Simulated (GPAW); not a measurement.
# Work function of 1T-MnSTe monolayer at several levels

Wanted: work functions and dipole of 1T-MnSTe monolayer, with the cost of each level.

Program: GPAW 26.7.0. Level of theory: GPAW, PAW setups; layer in a repeated cell with vacuum, relaxation of atoms and in-plane cell, in the first sound run; inputs show where later runs differ. Results are calculated unless marked as measured.

## 1. Starting point

The cell holds 3 atoms: 1 Te, 1 Mn and 1 S. Cell: a = 3.555 Å, b = 3.555 Å, c = 20.761 Å, α = 90.0°, β = 90.0°, γ = 120.0°. Vacuum lies along c.

## 2. Relaxing the atoms

The atoms are relaxed first, since the surface dipole, and with it the work function, follows the positions of the outer layers.

run.py reads:

```python
import json
import numpy as np
from ase import Atoms
from ase.filters import FrechetCellFilter
from ase.optimize import BFGS
from gpaw import GPAW, PW

slab = Atoms(
    ['Te', 'Mn', 'S'],
    positions=[
        [1.77760, 1.02630, 9.00000],
        [0.00000, 0.00000, 10.67769],
        [-0.00000, 2.05260, 11.76115]],
    cell=[[3.5552, 0.0, 0.0], [-1.7776, 3.0789, 0.0], [0.0, 0.0, 20.7612]],
    pbc=[True, True, True],
    magmoms=[0.0, 4.0, 0.0])

slab.calc = GPAW(mode=PW(600), xc='PBE', kpts={'size': (9, 9, 1), 'gamma': True},
                 occupations={'name': 'fermi-dirac', 'width': 0.05}, nbands='160%',
                 convergence={'density': 1e-05}, maxiter=200,
                 symmetry={'tolerance': 1e-3}, txt='slab.txt')
result = {}
# The in-plane cell is free; stress needs a cell that repeats along all three vectors
path = []
opt = BFGS(FrechetCellFilter(slab, mask=[1, 1, 0, 0, 0, 1]), maxstep=0.2)
opt.attach(lambda: path.append((slab.get_potential_energy(), slab.positions.tolist(), slab.get_forces().tolist())))
result['relaxed'] = bool(opt.run(fmax=0.02, steps=45))
result['path'] = path
result['cell'] = slab.cell.tolist()
print('in-plane lattice', slab.cell.cellpar().round(4)[[0, 1, 5]])
energy = slab.get_potential_energy()
fermi = slab.calc.get_fermi_level()
v = slab.calc.get_electrostatic_potential().mean((0, 1)) - fermi
n = slab.calc.get_pseudo_density().mean((0, 1))
L = slab.cell[2, 2]
z = np.arange(len(v)) * L / len(v)
low, high = slab.positions[:, 2].min(), slab.positions[:, 2].max()
below, above = np.interp([low - 6.8, high + 6.8], z, v)
slopes = [np.interp(x, z, np.gradient(v, z)) for x in (low - 6.8, high + 6.8)]
eps = np.array([[slab.calc.get_eigenvalues(k, s) for k in range(len(slab.calc.get_ibz_k_points()))]
                for s in range(slab.calc.get_number_of_spins())]) - fermi
top, bottom = eps[eps < 0].max(), eps[eps > 0].min()
dipole = slab.get_dipole_moment()[2]
print(f'energy {energy:.4f} eV, Fermi level {fermi:.4f} eV, dipole {dipole:.5f} e A')
print(f'potential 6.8 A off the faces, from the Fermi level: lower {below:.4f} eV, upper {above:.4f} eV')
print(f'slope of the potential there: lower {slopes[0]:.5f}, upper {slopes[1]:.5f} eV/A')
print(f'nearest levels on the mesh: {top:.4f} and {bottom:.4f} eV')
print('magnetic moment', round(slab.get_magnetic_moment(), 3))
result.update(energy=energy, fermi=fermi, dipole=dipole, below=below, above=above, slopes=slopes, edges=[top, bottom],
              z=z.tolist(), v=v.tolist(), n=n.tolist(), positions=slab.positions.tolist(),
              forces=slab.get_forces(apply_constraint=False).tolist(), moments=slab.get_magnetic_moments().tolist())
json.dump(result, open('result.json', 'w'))
```

Command:

```bash
OMP_NUM_THREADS=1 OPENBLAS_NUM_THREADS=1 python run.py
```

The log of the run:

```text
Step          Energy          fmax
BFGS:    0      -18.074789        0.545486
BFGS:    1      -18.083196        0.448849
BFGS:    2      -18.100896        0.103062
BFGS:    3      -18.101440        0.096825
BFGS:    4      -18.102455        0.110502
BFGS:    5      -18.103546        0.095571
BFGS:    6      -18.104285        0.058548
BFGS:    7      -18.104570        0.058710
BFGS:    8      -18.104669        0.041519
BFGS:    9      -18.104723        0.017649
in-plane lattice [  3.5464   3.5464 119.9999]
energy -18.0997 eV, Fermi level -1.6654 eV, dipole -0.08825 e A
potential 6.8 A off the faces, from the Fermi level: lower 4.8196 eV, upper 5.1203 eV
slope of the potential there: lower -0.07029, upper -0.07042 eV/A
nearest levels on the mesh: -0.0189 and 0.0464 eV
magnetic moment 3.03
```

It took 16 min on 1 thread of Arm Neoverse V1, shared host; peak memory 0.51 GiB.

Numbers from this step:

```yaml
dipole_along_the_normal: -0.08825 e·Å
levels_nearest_the_fermi_level_on_the_mesh: -0.01886, 0.04638 eV from the Fermi level
site_moments: -0.07782, 2.953, -3.69e-4 μB
sum_of_the_site_moments: 2.874 μB
```

The electrostatic potential energy of an electron (without an applied field's), less the Fermi level, planar mean by z:

```
z (Å)  electrostatic potential energy of an electron (without an applied field's), less the Fermi level, planar mean (eV)
  0.0                                                                                                                4.97
  0.5                                                                                                                4.93
  1.0                                                                                                                4.90
  1.5                                                                                                                4.86
  2.0                                                                                                                4.83
  2.5                                                                                                                4.79
  3.0                                                                                                                4.76
  3.5                                                                                                                4.72
  4.0                                                                                                                4.69
  4.5                                                                                                                4.65
  5.0                                                                                                                4.62
  5.5                                                                                                                4.58
  6.0                                                                                                                4.53
  6.5                                                                                                                4.44
  7.0                                                                                                                4.19
  7.5                                                                                                                3.26
  8.0                                                                                                              -0.267
  8.5                                                                                                               -11.3
  9.0                                                                                                               -20.7
  9.5                                                                                                               -8.64
 10.0                                                                                                               -3.81
 10.5                                                                                                               -9.26
 11.0                                                                                                               -8.64
 11.5                                                                                                               -10.6
 12.0                                                                                                               -12.1
 12.5                                                                                                               0.459
 13.0                                                                                                                4.42
 13.5                                                                                                                5.25
 14.0                                                                                                                5.39
 14.5                                                                                                                5.40
 15.0                                                                                                                5.37
 15.5                                                                                                                5.34
 16.0                                                                                                                5.31
 16.5                                                                                                                5.27
 17.0                                                                                                                5.23
 17.5                                                                                                                5.20
 18.0                                                                                                                5.16
 18.5                                                                                                                5.13
 19.0                                                                                                                5.09
 19.5                                                                                                                5.06
 20.0                                                                                                                5.02
 20.5                                                                                                                4.99
```

Table of pseudo valence density, planar mean by z:

z (Å), pseudo valence density, planar mean (e/Å³) and a bar:
```
      5.0       0.00 
      5.5       0.00 
      6.0       0.00 
      6.5       0.00 
      7.0       0.01 
      7.5       0.05 #
      8.0       0.17 ####
      8.5       0.29 ######
      9.0       0.12 ##
      9.5       0.35 #######
     10.0       0.37 ########
     10.5       1.40 ##############################
     11.0       1.08 #######################
     11.5       0.47 ##########
     12.0       0.34 #######
     12.5       0.22 #####
     13.0       0.06 #
     13.5       0.01 
     14.0       0.00 
     14.5       0.00 
     15.0       0.00
```

Site moment by atom:

```
atom  site moment (μB)
 Te1             -0.08
 Mn2              2.95
  S3              0.00
```

The relaxation lowered the energy of the cell by 0.0299 eV (energies extrapolated to zero smearing; the optimiser's log prints free energies). The largest force left on a free atom is 0.018 eV/Å.

## 3. The slab's potential

With the geometry fixed, the planar mean of the potential gives the vacuum level on each side.

This step: GPAW, PAW setups; slab in vacuum (GPAW 26.7.0).

The cell differs from the one that the last finished run ended in (c 20.761 → 20.887 Å).

run.py: that of step 2 with these lines changed.

```diff
@@ -3,4 +3,2 @@
 from ase import Atoms
-from ase.filters import FrechetCellFilter
-from ase.optimize import BFGS
 from gpaw import GPAW, PW
@@ -10,22 +8,15 @@
     positions=[
-        [1.77760, 1.02630, 9.00000],
-        [0.00000, 0.00000, 10.67769],
-        [-0.00000, 2.05260, 11.76115]],
-    cell=[[3.5552, 0.0, 0.0], [-1.7776, 3.0789, 0.0], [0.0, 0.0, 20.7612]],
-    pbc=[True, True, True],
+        [1.77321, 1.02377, 9.00000],
+        [0.00000, -0.00000, 10.73927],
+        [-0.00000, 2.04753, 11.88727]],
+    cell=[[3.54642, 0.0, 0.0], [-1.77321, 3.0713, 0.0], [0.0, 0.0, 20.8873]],
+    pbc=[True, True, False],
     magmoms=[0.0, 4.0, 0.0])
 
-slab.calc = GPAW(mode=PW(600), xc='PBE', kpts={'size': (9, 9, 1), 'gamma': True},
+slab.calc = GPAW(mode=PW(400), xc='PBE', kpts={'size': (9, 9, 1), 'gamma': True},
                  occupations={'name': 'fermi-dirac', 'width': 0.05}, nbands='160%',
                  convergence={'density': 1e-05}, maxiter=200,
+                 poissonsolver={'dipolelayer': 'xy'},
                  symmetry={'tolerance': 1e-3}, txt='slab.txt')
 result = {}
-# The in-plane cell is free; stress needs a cell that repeats along all three vectors
-path = []
-opt = BFGS(FrechetCellFilter(slab, mask=[1, 1, 0, 0, 0, 1]), maxstep=0.2)
-opt.attach(lambda: path.append((slab.get_potential_energy(), slab.positions.tolist(), slab.get_forces().tolist())))
-result['relaxed'] = bool(opt.run(fmax=0.02, steps=45))
-result['path'] = path
-result['cell'] = slab.cell.tolist()
-print('in-plane lattice', slab.cell.cellpar().round(4)[[0, 1, 5]])
 energy = slab.get_potential_energy()
```

The log of the run:

```text
energy -18.0629 eV, Fermi level -1.6944 eV, dipole -0.06606 e A
potential 6.8 A off the faces, from the Fermi level: lower 4.4371 eV, upper 5.5290 eV
slope of the potential there: lower 0.00007, upper -0.00006 eV/A
nearest levels on the mesh: -0.0194 and 0.0452 eV
magnetic moment 3.03
```

It took 77 s on 1 thread; peak memory 0.26 GiB.

This step gave:

* dipole along the normal: -0.06606 e·Å
* levels nearest the Fermi level on the mesh: -0.01938, 0.04520 eV from the Fermi level
* upper work function: 5.529 eV
* lower work function: 4.437 eV
* site moments: -0.07721, 2.951, -5.77e-4 μB
* sum of the site moments: 2.873 μB

The electrostatic potential energy of an electron (without an applied field's), less the Fermi level, planar mean by z:

```
z (Å)  electrostatic potential energy of an electron (without an applied field's), less the Fermi level, planar mean (eV)
  0.0                                                                                                                4.98
  0.5                                                                                                                4.44
  1.0                                                                                                                4.44
  1.5                                                                                                                4.44
  2.0                                                                                                                4.44
  2.5                                                                                                                4.44
  3.0                                                                                                                4.44
  3.5                                                                                                                4.44
  4.0                                                                                                                4.44
  4.5                                                                                                                4.44
  5.0                                                                                                                4.44
  5.5                                                                                                                4.43
  6.0                                                                                                                4.42
  6.5                                                                                                                4.37
  7.0                                                                                                                4.18
  7.5                                                                                                                3.42
  8.0                                                                                                               0.460
  8.5                                                                                                               -9.39
  9.0                                                                                                               -20.7
  9.5                                                                                                               -10.2
 10.0                                                                                                               -3.67
 10.5                                                                                                               -8.53
 11.0                                                                                                               -9.17
 11.5                                                                                                               -9.46
 12.0                                                                                                               -13.6
 12.5                                                                                                              -0.556
 13.0                                                                                                                4.22
 13.5                                                                                                                5.25
 14.0                                                                                                                5.47
 14.5                                                                                                                5.52
 15.0                                                                                                                5.53
 15.5                                                                                                                5.53
 16.0                                                                                                                5.53
 16.5                                                                                                                5.53
 17.0                                                                                                                5.53
 17.5                                                                                                                5.53
 18.0                                                                                                                5.53
 18.5                                                                                                                5.53
 19.0                                                                                                                5.53
 19.5                                                                                                                5.53
 20.0                                                                                                                5.53
 20.5                                                                                                                5.49
```

Pseudo valence density, planar mean against z:

```
z (Å)  pseudo valence density, planar mean (e/Å³)
 0.00                                           0
 0.64                                           0
 1.07                                           0
 1.71                                           0
 2.13                                           0
 2.77                                           0
 3.41                                           0
 3.84                                      2.0e-6
 4.48                                      1.0e-5
 5.12                                      6.0e-5
 5.54                                      1.9e-4
 6.18                                     0.00110
 6.61                                     0.00357
 7.25                                      0.0213
 7.89                                       0.115
 8.31                                       0.265
 8.95                                       0.106
 9.59                                       0.352
10.02                                       0.339
10.66                                        1.63
11.08                                        1.01
11.72                                       0.407
12.36                                       0.309
12.79                                       0.129
13.43                                      0.0186
14.07                                     0.00249
14.49                                      6.7e-4
15.13                                      9.9e-5
15.56                                      2.9e-5
16.20                                      3.4e-6
16.84                                      1.7e-6
17.26                                           0
17.90                                           0
18.54                                           0
18.97                                           0
19.61                                           0
20.03                                           0
20.67                                           0
```

The potential is flat to 7.0e-5 eV/Å where it is read, so the vacuum is wide enough.

(Part 1 of 3 ends here.)

[Logs are printed without paths, hosts, clocks, repeated set-up lines and the standing remarks that a program may print on its own settings, such as how far it seeks lower states.]

[Hosts, paths, dates, database ids (printed as entryN), source tags and the programs' standing remarks are cut or masked in the printed files.]
